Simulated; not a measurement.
## C on Ta(110): change of the work function

Wanted: Δφ(θ) for C/Ta(110), starting from the hollow site.

Program: an electronic-structure code. Level of theory: plane-wave DFT, PBE, built-in PAW (set soft_1); PAW set soft_1. Results are calculated unless marked as measured.

## (1) Set-up

The cell holds 4 atoms: 4 Ta. Its edges and angles: a = 2.867 Å, b = 2.867 Å, c = 25.022 Å, α = 90.0°, β = 90.0°, γ = 70.5°. Vacuum lies along c.

As a file:

```cif
data_structure
_symmetry_space_group_name_H-M 'P 1'
_symmetry_Int_Tables_number 1
_cell_length_a 2.8665
_cell_length_b 2.8665
_cell_length_c 25.0216
_cell_angle_alpha 90.000
_cell_angle_beta 90.000
_cell_angle_gamma 70.529
_cell_volume 193.85
loop_
_atom_site_label
_atom_site_type_symbol
_atom_site_fract_x
_atom_site_fract_y
_atom_site_fract_z
_atom_site_occupancy
Ta1 Ta 0.00000 0.00000 0.35969 1
Ta2 Ta 0.50000 0.50000 0.45323 1
Ta3 Ta 0.00000 0.00000 0.54677 1
Ta4 Ta 0.50000 0.50000 0.64031 1
```

## (2) The clean slab

The bare slab comes first, as the zero from which every change is counted. The two lowest layers are held at bulk places and the upper ones relax. The dipole correction removes the false field that a one-sided slab makes across the periodic vacuum, so each face gets a flat vacuum level of its own.

input.yaml reads:

```yaml
crystal:
  lattice:
    - [2.3405234457, -1.655, 0.0]
    - [2.3405234457, 1.655, 0.0]
    - [0.0, 0.0, 25.0215703372]
  atoms:
    - { symbol: Ta, position: [0.0, 0.0, 0.3596896549] }
    - { symbol: Ta, position: [0.5, 0.5, 0.453229885] }
    - { symbol: Ta, position: [0.0, 0.0, 0.546770115] }
    - { symbol: Ta, position: [0.5, 0.5, 0.6403103451] }
kpoints:
  mp_grid: { grid: [12, 12, 1] }
hamiltonian:
  xc: pbe
  pseudopotentials: { kind: paw, paw: { folder: soft_1 } }
scf:
  occupations: { method: fermi_dirac, width: 0.1 }
  convergence: { dr2_threshold: 1.0e-08 }
efield:
  axis: 3
  dipole_correction: true
  ramp_position: 0.97
  ramp_width: 0.06
relax:
  f_tol: 0.02
  max_steps: 60
  constraints: [{ sites: [0, 1] }]
output:
  write_potential: true
  write_density: true
  volumetric_format: npy
```

Command:

```console
dft run input.yaml --threads 4 --pin off --max-ram 16384MiB --backend cpu --events-out ev --progress --plain --runs-dir out
```

Numbers of over 12 decimals in the logs are rounded to 6 here.

The program printed:

```text
Engine: dft, aarch64-unknown-linux-gnu
Pseudopotentials: kind: paw
Pseudopotential: Ta, paw, valence charge 13, recommended cutoff 420 eV (normal), soft_1/Ta.paw
Functional definition: PBE
  parameter kappa = 0.804
  parameter beta = 0.066725
  exchange = pbe_x(kappa = kappa, mu = beta*pi^2/3)
  correlation = pbe_c(beta = beta)
Crystal: 4 atoms, lattice volume = 193.845 Å³
Basis set: ecut = 420 eV, 3793 PW (Γ), exchange–correlation on 40×40×360 points (8 copies of the dense FFT grid, shifted against one another)
Bands: 32, of which v1, the nominal top of the filled ones, is band 26 counted from 1 (25 counted from 0)
Symmetry: 4 space group operations
k-points: 43 of 144
Non-local potential: Ta, projectors of the file, l = 0: 3, l = 1: 2, l = 2: 2, l = 3: 1
PAW form: soft (Blöchl's): semilocal exchange-correlation on the pseudo side does not see the compensation charge
PAW one-centre angular grid: Ta, 590 points (default); XC on 64 Gauss nodes
Initial density: superposition of atomic densities (neutral atoms: chi_scale 0, normalization atom)
Initial wavefunctions: pseudopotential atomic-orbital guess
Functional: x = pbe(κ = 0.804, μ = 0.219515), c = pbe(β = 0.066725)
SCF iter   1: F=—  HF=-39733.470330 eV  |F-HF|=—  |Δ(HF+E_count)|=         —  Δρ=4.04e-2  dr2=4.25e1  ethr=3.10e-3  p=-0.000 e·Å  D=-2.47e-14 V/Å  ΔV_dip=0.00 eV  dr2_dipole=2.55e-8  V_vac-E_F(+/−)=7.31/7.31 eV  ⟨swp⟩=8.7  Hψ=7035  notcnv=0
efield: sawtooth ramp at fractional position 0.9700 (set: `efield.ramp_position`, or a place that a band, a saddle search or an elastic batch's reference lends), width 0.0600; the density the first Hamiltonian is built on has a dipole p = -0.000 e·Å; the dipole correction subtracts the counter field D = -2.47e-14 V/Å, which shifts the + side's vacuum level by +0.00 eV against the − side's; the planar-averaged density in the ramp window peaks in size at 1.7e-6 e/Å³
preconditioner: auto → LDOS  [metal: Δε(μ)=0.015 eV  Ē_g=4.411 eV  σ=0.100 eV  W_gap=0.04  n_scr=16 (ndim 8)  ℏωp=11.9 eV  f_vac=0.540  D(μ)=4.27/eV (n_scr^D=14)  β→1.0]
SCF iter   2: F=—  HF=-39731.260800 eV  |F-HF|=—  |Δ(HF+E_count)|=    2.21e0  Δρ=2.48e-2  dr2=1.60e1  ethr=3.10e-3  p=0.000 e·Å  D=5.47e-5 V/Å  ΔV_dip=-0.00 eV  dr2_dipole=9.12e-9  V_vac-E_F(+/−)=4.15/4.15 eV  ⟨swp⟩=4.2  Hψ=3462  notcnv=0
SCF iter   3: F=—  HF=-39730.712904 eV  |F-HF|=—  |Δ(HF+E_count)|=   5.48e-1  Δρ=5.30e-3  dr2=5.33e-1  ethr=3.10e-3  p=0.000 e·Å  D=9.94e-6 V/Å  ΔV_dip=-0.00 eV  dr2_dipole=1.18e-8  V_vac-E_F(+/−)=5.26/5.26 eV  ⟨swp⟩=3.6  Hψ=3093  notcnv=0
SCF iter   4: F=—  HF=-39730.697614 eV  |F-HF|=—  |Δ(HF+E_count)|=   1.53e-2  Δρ=1.52e-3  dr2=1.87e-2  ethr=1.02e-3  p=0.000 e·Å  D=8.49e-6 V/Å  ΔV_dip=-0.00 eV  dr2_dipole=2.67e-8  V_vac-E_F(+/−)=4.91/4.91 eV  ⟨swp⟩=2.0  Hψ=1761  notcnv=0
SCF iter   5: F=—  HF=-39730.696114 eV  |F-HF|=—  |Δ(HF+E_count)|=   1.50e-3  Δρ=7.07e-4  dr2=8.61e-3  ethr=3.59e-5  p=0.000 e·Å  D=3.11e-6 V/Å  ΔV_dip=-0.00 eV  dr2_dipole=1.91e-10  V_vac-E_F(+/−)=4.84/4.84 eV  ⟨swp⟩=2.0  Hψ=1816  notcnv=0
SCF iter   6: F=—  HF=-39730.695980 eV  |F-HF|=—  |Δ(HF+E_count)|=   1.34e-4  Δρ=1.77e-4  dr2=2.11e-4  ethr=1.66e-5  p=0.000 e·Å  D=1.86e-6 V/Å  ΔV_dip=-0.00 eV  dr2_dipole=4.67e-11  V_vac-E_F(+/−)=4.83/4.83 eV  ⟨swp⟩=1.2  Hψ=1399  notcnv=0
SCF iter   7: F=—  HF=-39730.695970 eV  |F-HF|=—  |Δ(HF+E_count)|=   9.73e-6  Δρ=5.51e-5  dr2=9.36e-6  ethr=4.07e-7  p=0.000 e·Å  D=6.56e-7 V/Å  ΔV_dip=-0.00 eV  dr2_dipole=2.61e-11  V_vac-E_F(+/−)=4.82/4.82 eV  ⟨swp⟩=2.1  Hψ=2297  notcnv=0
SCF iter   8: F=—  HF=-39730.695852 eV  |F-HF|=—  |Δ(HF+E_count)|=   1.18e-4  Δρ=1.79e-5  dr2=2.30e-6  ethr=1.80e-8  p=0.000 e·Å  D=2.35e-7 V/Å  ΔV_dip=-0.00 eV  dr2_dipole=3.54e-12  V_vac-E_F(+/−)=4.81/4.81 eV  ⟨swp⟩=2.8  Hψ=2527  notcnv=0
SCF iter   9: F=—  HF=-39730.695853 eV  |F-HF|=—  |Δ(HF+E_count)|=   5.12e-7  Δρ=4.46e-6  dr2=1.15e-7  ethr=4.42e-9  p=0.000 e·Å  D=7.51e-8 V/Å  ΔV_dip=-0.00 eV  dr2_dipole=3.88e-14  V_vac-E_F(+/−)=4.81/4.81 eV  ⟨swp⟩=2.0  Hψ=1617  notcnv=0
SCF iter  10: F=-39730.695853 eV  HF=-39730.695853 eV  |F-HF|=7.18e-9  |Δ(HF+E_count)|=   6.04e-8  Δρ=1.01e-6  dr2=3.47e-9  ethr=1.92e-11  p=0.000 e·Å  D=2.41e-8 V/Å  ΔV_dip=-0.00 eV  dr2_dipole=3.23e-16  V_vac-E_F(+/−)=4.81/4.81 eV  ⟨swp⟩=11.0  Hψ=10636  notcnv=0
SCF 1 converged in 10 iterations: F = -39730.695853 eV  dr2 = 3.47e-9
  greatest PAW one-centre occupation: 0.999 electrons in one spin orbital (limit 2), on the Ta atom at site 2 (counted from 0), in its partial waves of l = 0
relax step   1: F+E_penalty+E_count = -39730.69585294 eV  Δ(F+E_penalty+E_count) = +0.000e0 eV  max|allowed force component| = 4.146e-1 eV/Å  Δτ_max = 0.0000 Å  (10 SCF iters, accepted)
Initial density: handed on by an earlier stage of this run
Initial wavefunctions: those handed on with the density
iter 1 solved again at ethr=2.34e-3 eV; its pass at ethr=3.10e-3 eV (dr2=1.22e0 eV) is discarded
SCF iter   1: F=—  HF=-39730.772528 eV  |F-HF|=—  |Δ(HF+E_count)|=         —  Δρ=1.01e-2  dr2=1.13e0  ethr=2.34e-3  p=-0.000 e·Å  D=-3.23e-7 V/Å  ΔV_dip=0.00 eV  dr2_dipole=4.05e-3  V_vac-E_F(+/−)=4.85/4.85 eV  ⟨swp⟩=1.2  Hψ=5142  notcnv=0
efield: sawtooth ramp at fractional position 0.9700 (set: `efield.ramp_position`, or a place that a band, a saddle search or an elastic batch's reference lends), width 0.0600; the density the first Hamiltonian is built on has a dipole p = -0.000 e·Å; the dipole correction subtracts the counter field D = -3.23e-7 V/Å, which shifts the + side's vacuum level by +0.00 eV against the − side's; the planar-averaged density in the ramp window peaks in size at 3.8e-6 e/Å³
preconditioner: auto → LDOS  [metal: Δε(μ)=0.001 eV  Ē_g=3.959 eV  σ=0.100 eV  W_gap=0.00  n_scr=16 (ndim 8)  ℏωp=11.9 eV  f_vac=0.554  D(μ)=5.52/eV (n_scr^D=18)  β→1.0]
SCF iter   2: F=—  HF=-39730.697448 eV  |F-HF|=—  |Δ(HF+E_count)|=   7.51e-2  Δρ=5.43e-3  dr2=2.67e-1  ethr=2.18e-3  p=0.012 e·Å  D=1.11e-2 V/Å  ΔV_dip=-0.28 eV  dr2_dipole=1.22e-2  V_vac-E_F(+/−)=4.53/4.81 eV  ⟨swp⟩=2.6  Hψ=2099  notcnv=0
SCF iter   3: F=—  HF=-39730.678284 eV  |F-HF|=—  |Δ(HF+E_count)|=   1.92e-2  Δρ=1.88e-3  dr2=3.06e-2  ethr=5.14e-4  p=0.006 e·Å  D=5.74e-3 V/Å  ΔV_dip=-0.14 eV  dr2_dipole=1.47e-3  V_vac-E_F(+/−)=4.68/4.83 eV  ⟨swp⟩=2.6  Hψ=2556  notcnv=0
SCF iter   4: F=—  HF=-39730.673999 eV  |F-HF|=—  |Δ(HF+E_count)|=   4.28e-3  Δρ=4.55e-4  dr2=8.07e-4  ethr=5.89e-5  p=0.007 e·Å  D=6.16e-3 V/Å  ΔV_dip=-0.15 eV  dr2_dipole=3.01e-5  V_vac-E_F(+/−)=4.67/4.82 eV  ⟨swp⟩=3.0  Hψ=2415  notcnv=0
SCF iter   5: F=—  HF=-39730.674170 eV  |F-HF|=—  |Δ(HF+E_count)|=   1.71e-4  Δρ=1.61e-4  dr2=1.21e-4  ethr=1.55e-6  p=0.006 e·Å  D=5.93e-3 V/Å  ΔV_dip=-0.15 eV  dr2_dipole=1.06e-5  V_vac-E_F(+/−)=4.67/4.82 eV  ⟨swp⟩=2.4  Hψ=2084  notcnv=0
SCF iter   6: F=—  HF=-39730.674206 eV  |F-HF|=—  |Δ(HF+E_count)|=   3.54e-5  Δρ=4.91e-5  dr2=2.17e-5  ethr=2.32e-7  p=0.006 e·Å  D=5.57e-3 V/Å  ΔV_dip=-0.14 eV  dr2_dipole=5.07e-6  V_vac-E_F(+/−)=4.68/4.82 eV  ⟨swp⟩=2.3  Hψ=1986  notcnv=0
SCF iter   7: F=—  HF=-39730.674216 eV  |F-HF|=—  |Δ(HF+E_count)|=   9.80e-6  Δρ=1.59e-5  dr2=1.43e-6  ethr=4.17e-8  p=0.006 e·Å  D=5.45e-3 V/Å  ΔV_dip=-0.14 eV  dr2_dipole=1.35e-10  V_vac-E_F(+/−)=4.69/4.82 eV  ⟨swp⟩=2.1  Hψ=1792  notcnv=0
SCF iter   8: F=—  HF=-39730.674082 eV  |F-HF|=—  |Δ(HF+E_count)|=   1.33e-4  Δρ=4.56e-6  dr2=5.43e-8  ethr=2.75e-9  p=0.006 e·Å  D=5.36e-3 V/Å  ΔV_dip=-0.13 eV  dr2_dipole=6.68e-10  V_vac-E_F(+/−)=4.69/4.82 eV  ⟨swp⟩=2.3  Hψ=2050  notcnv=0
SCF iter   9: F=—  HF=-39730.674082 eV  |F-HF|=—  |Δ(HF+E_count)|=   5.99e-8  Δρ=1.50e-6  dr2=1.23e-8  ethr=1.92e-11  p=0.006 e·Å  D=5.34e-3 V/Å  ΔV_dip=-0.13 eV  dr2_dipole=3.17e-9  V_vac-E_F(+/−)=4.69/4.82 eV  ⟨swp⟩=11.0  Hψ=10837  notcnv=0
SCF iter  10: F=-39730.674082 eV  HF=-39730.674082 eV  |F-HF|=1.80e-9  |Δ(HF+E_count)|=   1.61e-8  Δρ=4.31e-7  dr2=4.32e-10  ethr=1.92e-11  p=0.006 e·Å  D=5.34e-3 V/Å  ΔV_dip=-0.13 eV  dr2_dipole=5.77e-11  V_vac-E_F(+/−)=4.69/4.82 eV  ⟨swp⟩=9.8  Hψ=9415  notcnv=0
SCF 2 converged in 10 iterations: F = -39730.674082 eV  dr2 = 4.32e-10
relax step   2: F+E_penalty+E_count = -39730.67408250 eV  Δ(F+E_penalty+E_count) = +2.177e-2 eV  max|allowed force component| = 7.813e-1 eV/Å  Δτ_max = 0.1926 Å  (10 SCF iters, rejected (line search))
iter 1 solved again at ethr=8.28e-4 eV; its pass at ethr=3.10e-3 eV (dr2=4.31e-1 eV) is discarded
SCF iter   1: F=—  HF=-39730.748368 eV  |F-HF|=—  |Δ(HF+E_count)|=         —  Δρ=5.73e-3  dr2=4.22e-1  ethr=8.28e-4  p=0.006 e·Å  D=5.34e-3 V/Å  ΔV_dip=-0.13 eV  dr2_dipole=3.78e-3  V_vac-E_F(+/−)=4.67/4.80 eV  ⟨swp⟩=1.4  Hψ=4852  notcnv=0
efield: sawtooth ramp at fractional position 0.9700 (set: `efield.ramp_position`, or a place that a band, a saddle search or an elastic batch's reference lends), width 0.0600; the density the first Hamiltonian is built on has a dipole p = 0.006 e·Å; the dipole correction subtracts the counter field D = 5.34e-3 V/Å, which shifts the + side's vacuum level by -0.13 eV against the − side's; the planar-averaged density in the ramp window peaks in size at 2.1e-6 e/Å³
preconditioner: auto → LDOS  [metal: Δε(μ)=0.011 eV  Ē_g=3.847 eV  σ=0.100 eV  W_gap=0.03  n_scr=16 (ndim 8)  ℏωp=11.9 eV  f_vac=0.547  D(μ)=5.97/eV (n_scr^D=30)  β→1.0]
SCF iter   2: F=—  HF=-39730.721417 eV  |F-HF|=—  |Δ(HF+E_count)|=   2.70e-2  Δρ=2.91e-3  dr2=4.86e-2  ethr=8.11e-4  p=-0.002 e·Å  D=-1.55e-3 V/Å  ΔV_dip=0.04 eV  dr2_dipole=1.21e-3  V_vac-E_F(+/−)=4.86/4.82 eV  ⟨swp⟩=2.2  Hψ=2044  notcnv=0
SCF iter   3: F=—  HF=-39730.717041 eV  |F-HF|=—  |Δ(HF+E_count)|=   4.38e-3  Δρ=1.15e-3  dr2=1.39e-2  ethr=9.36e-5  p=0.002 e·Å  D=2.13e-3 V/Å  ΔV_dip=-0.05 eV  dr2_dipole=1.43e-3  V_vac-E_F(+/−)=4.76/4.82 eV  ⟨swp⟩=2.8  Hψ=2660  notcnv=0
SCF iter   4: F=—  HF=-39730.715477 eV  |F-HF|=—  |Δ(HF+E_count)|=   1.56e-3  Δρ=3.33e-4  dr2=1.38e-3  ethr=2.67e-5  p=0.002 e·Å  D=1.81e-3 V/Å  ΔV_dip=-0.05 eV  dr2_dipole=2.54e-4  V_vac-E_F(+/−)=4.77/4.82 eV  ⟨swp⟩=2.1  Hψ=1808  notcnv=0
SCF iter   5: F=—  HF=-39730.715420 eV  |F-HF|=—  |Δ(HF+E_count)|=   5.71e-5  Δρ=1.04e-4  dr2=8.02e-5  ethr=2.65e-6  p=0.002 e·Å  D=1.72e-3 V/Å  ΔV_dip=-0.04 eV  dr2_dipole=6.72e-6  V_vac-E_F(+/−)=4.77/4.81 eV  ⟨swp⟩=1.9  Hψ=1542  notcnv=0
SCF iter   6: F=—  HF=-39730.715425 eV  |F-HF|=—  |Δ(HF+E_count)|=   5.42e-6  Δρ=2.73e-5  dr2=2.20e-6  ethr=1.54e-7  p=0.002 e·Å  D=1.84e-3 V/Å  ΔV_dip=-0.05 eV  dr2_dipole=4.83e-8  V_vac-E_F(+/−)=4.77/4.81 eV  ⟨swp⟩=2.7  Hψ=2437  notcnv=0
SCF iter   7: F=—  HF=-39730.715296 eV  |F-HF|=—  |Δ(HF+E_count)|=   1.29e-4  Δρ=1.03e-5  dr2=3.62e-7  ethr=4.24e-9  p=0.002 e·Å  D=1.92e-3 V/Å  ΔV_dip=-0.05 eV  dr2_dipole=3.91e-8  V_vac-E_F(+/−)=4.77/4.81 eV  ⟨swp⟩=2.3  Hψ=2145  notcnv=0
SCF iter   8: F=—  HF=-39730.715296 eV  |F-HF|=—  |Δ(HF+E_count)|=   2.68e-7  Δρ=2.59e-6  dr2=4.59e-8  ethr=6.96e-10  p=0.002 e·Å  D=1.99e-3 V/Å  ΔV_dip=-0.05 eV  dr2_dipole=6.19e-9  V_vac-E_F(+/−)=4.76/4.81 eV  ⟨swp⟩=2.2  Hψ=2001  notcnv=0
SCF iter   9: F=-39730.715296 eV  HF=-39730.715296 eV  |F-HF|=7.06e-9  |Δ(HF+E_count)|=   1.74e-8  Δρ=9.59e-7  dr2=3.07e-9  ethr=1.92e-11  p=0.002 e·Å  D=2.01e-3 V/Å  ΔV_dip=-0.05 eV  dr2_dipole=2.10e-10  V_vac-E_F(+/−)=4.76/4.81 eV  ⟨swp⟩=10.5  Hψ=10415  notcnv=0
SCF 3 converged in 9 iterations: F = -39730.715296 eV  dr2 = 3.07e-9
relax step   3: F+E_penalty+E_count = -39730.71529607 eV  Δ(F+E_penalty+E_count) = -1.944e-2 eV  max|allowed force component| = 1.790e-2 eV/Å  Δτ_max = 0.0885 Å  (9 SCF iters, accepted)
NSCF: frozen V_eff on 43 k-points
the band table was solved once a step of the walk had ended and its energy, with any forces and stress, was formed, with the checks that follow a solve (7060 applications of the Hamiltonian). They found nothing against the state; the energy, forces and stress were not computed again (output.eigenvalues in the input reference)
SCF converged after 9 iterations
Free energy (F): -39730.715296 eV
Harris-Foulkes:  -39730.715296 eV  (|F-HF|=7.06e-9)
Internal energy: -39730.526412 eV  (E = F + TS)
E sigma→0 (E₀):  -39730.620854 eV
Entropy (-TS):   -0.188885 eV (-47.221 meV/atom)
Fermi energy:    4.054814 eV
Dipole field:    D = 0.002025 V/Å  (p = 0.002170 e·Å, saw-weighted, corrected)
Work function:   Φ+ = 4.7643 eV   Φ− = 4.8149 eV
Levels:          The Fermi level and band energies are counted from a zero that moves with the ramp; work functions are not
--- Per-component energies (eV) ---
  E_band       = -1178.291845
  E_kinetic    = 1568.526627
  E_local      = -55626.631560  (includes V_loc(G=0)·N_el)
  E_nonlocal   = -44.056760
  E_hartree    = 27132.529786
  E_xc         = -1281.267391
  E_vxc        = -929.553859  (∫ρ·V_xc dr)
  E_paw        = -33218.086578  (= ΣΔE_a)
  E_vpaw       = -411.640965  (= ΣTr[D̂ρ^β])
  E_aug_tail   = 0.000372  (compensation charges beyond the density's cutoff)
  E_efield     = 0.000002  (sawtooth field / dipole correction)
  E_vefield    = 0.002264  (∫n·V_field dr)
  E_ewald      = 21738.459090
  E_smearing   = -0.188885  (= −TS)
  E_closure    = -0.000000  (closes the sum)
  Σ components = -39730.715296   (vs F -39730.715296, Δ=0.00e0)
--- Forces (eV/Å), atoms counted from 1 ---
  atom   1  Ta     0.00000000     0.00000000     0.43130047
  atom   2  Ta     0.00000000     0.00000000    -0.43293159
  atom   3  Ta     0.00000000     0.00000000    -0.01625941
  atom   4  Ta     0.00000000     0.00000000     0.01790071
  max |Σ_I F_I| component: 1.02e-5 eV/Å
--- Band table (eV; the first three rows and the last of 43) ---
  k-point 0: bands = [... 22 lower, 3.5326, 3.7517, 3.8570, 4.4224, 4.4709, 4.6115, 5.0700, 5.2961, ... 2 higher]
  k-point 1: bands = [... 22 lower, 3.4492, 3.7332, 3.8559, 4.2092, 4.4033, 4.6834, 5.0005, 5.1567, ... 2 higher]
  k-point 2: bands = [... 22 lower, 3.2782, 3.5714, 3.7652, 3.8503, 4.0793, 4.3608, 5.1752, 5.4147, ... 2 higher]
  k-point 42: bands = [... 22 lower, 2.8527, 3.3065, 4.1827, 5.6253, 5.9299, 6.4243, 6.4753, 6.5199, ... 2 higher]
--- Relaxed structure (3 steps of the walk, 2 accepted, 0 SCFs on fresh bases) ---
  F+E_penalty+E_count = -39730.71529607 eV   max|allowed force component| = 1.790e-2 eV/Å
  atoms:
    - { symbol: Ta, position: [0.0, 0.0, 0.3596896549] }
    - { symbol: Ta, position: [0.5, 0.5, 0.453230] }
    - { symbol: Ta, position: [0.0, 0.0, 0.546878] }
    - { symbol: Ta, position: [0.5, 0.5, 0.636773] }
```

It took 21 s on 4 threads of Arm Neoverse V1, shared host; peak memory 0.57 GiB.

Step by step:

```
step  energy less that of the first step (eV)  largest force component (eV/Å)
   1                                   0.0000                          0.4146
   2                                   0.0218                          0.7813
   3                                  -0.0194                          0.0179
```

Relaxation step 2 was tried and not accepted.

Forces are held to the 4 operations that the run works with; a distortion that breaks them can't arise in this run.

The atoms that moved most (Å):

```
atom     dx     dy      dz  length
 Ta4  0.000  0.000  -0.089   0.089
```

Numbers from this step:

| Item | Value |
| --- | --- |
| energy at zero smearing | -39730.6209 eV |
| work function, upper face | 4.764 eV |
| work function, lower face | 4.815 eV |
| dipole along the normal | 0.002170 e·Å |
| step between the vacuum levels | -0.05068 eV |

Running mean over 2.341 Å of the planar mean; the ramp of the sawtooth is left out. The electron's electrostatic potential energy less the Fermi level by z:

```
z (Å)  electron's electrostatic potential energy less the Fermi level (eV)
  3.5                                                                 4.81
  4.0                                                                 4.81
  4.5                                                                 4.81
  5.0                                                                 4.80
  5.5                                                                 4.75
  6.0                                                                 4.62
  6.5                                                                 4.21
  7.0                                                                 2.97
  7.5                                                               -0.188
  8.0                                                                -4.90
  8.5                                                                -8.53
  9.0                                                                -9.71
  9.5                                                                -9.75
 10.0                                                                -9.65
 10.5                                                                -9.61
 11.0                                                                -9.59
 11.5                                                                -9.58
 12.0                                                                -9.57
 12.5                                                                -9.56
 13.0                                                                -9.57
 13.5                                                                -9.62
 14.0                                                                -9.87
 14.5                                                                -10.3
 15.0                                                                -10.4
 15.5                                                                -10.1
 16.0                                                                -9.74
 16.5                                                                -8.20
 17.0                                                                -4.30
 17.5                                                                0.337
 18.0                                                                 3.18
 18.5                                                                 4.25
 19.0                                                                 4.60
 19.5                                                                 4.71
 20.0                                                                 4.75
 20.5                                                                 4.76
 21.0                                                                 4.76
 21.5                                                                 4.76
```

The relaxation took 3 steps and lowered the energy by 0.019 eV; the largest force on the free atoms ends at 0.018 eV/Å.

The work function of the upper face is 4.76 eV.

[end of part 1 of 4]

[Logs are printed without paths, hosts, clocks, repeated set-up lines and the standing remarks that a program may print on its own settings, such as how far it seeks lower states.]

[Hosts, paths, dates, database ids (printed as entryN), source tags and the programs' standing remarks are cut or masked in the printed files.]

[Maps of the electrostatic potential energy from the program leave out the sawtooth potential of an applied field or a dipole correction, so their vacuum need not be flat; planar profiles and work functions include it.]
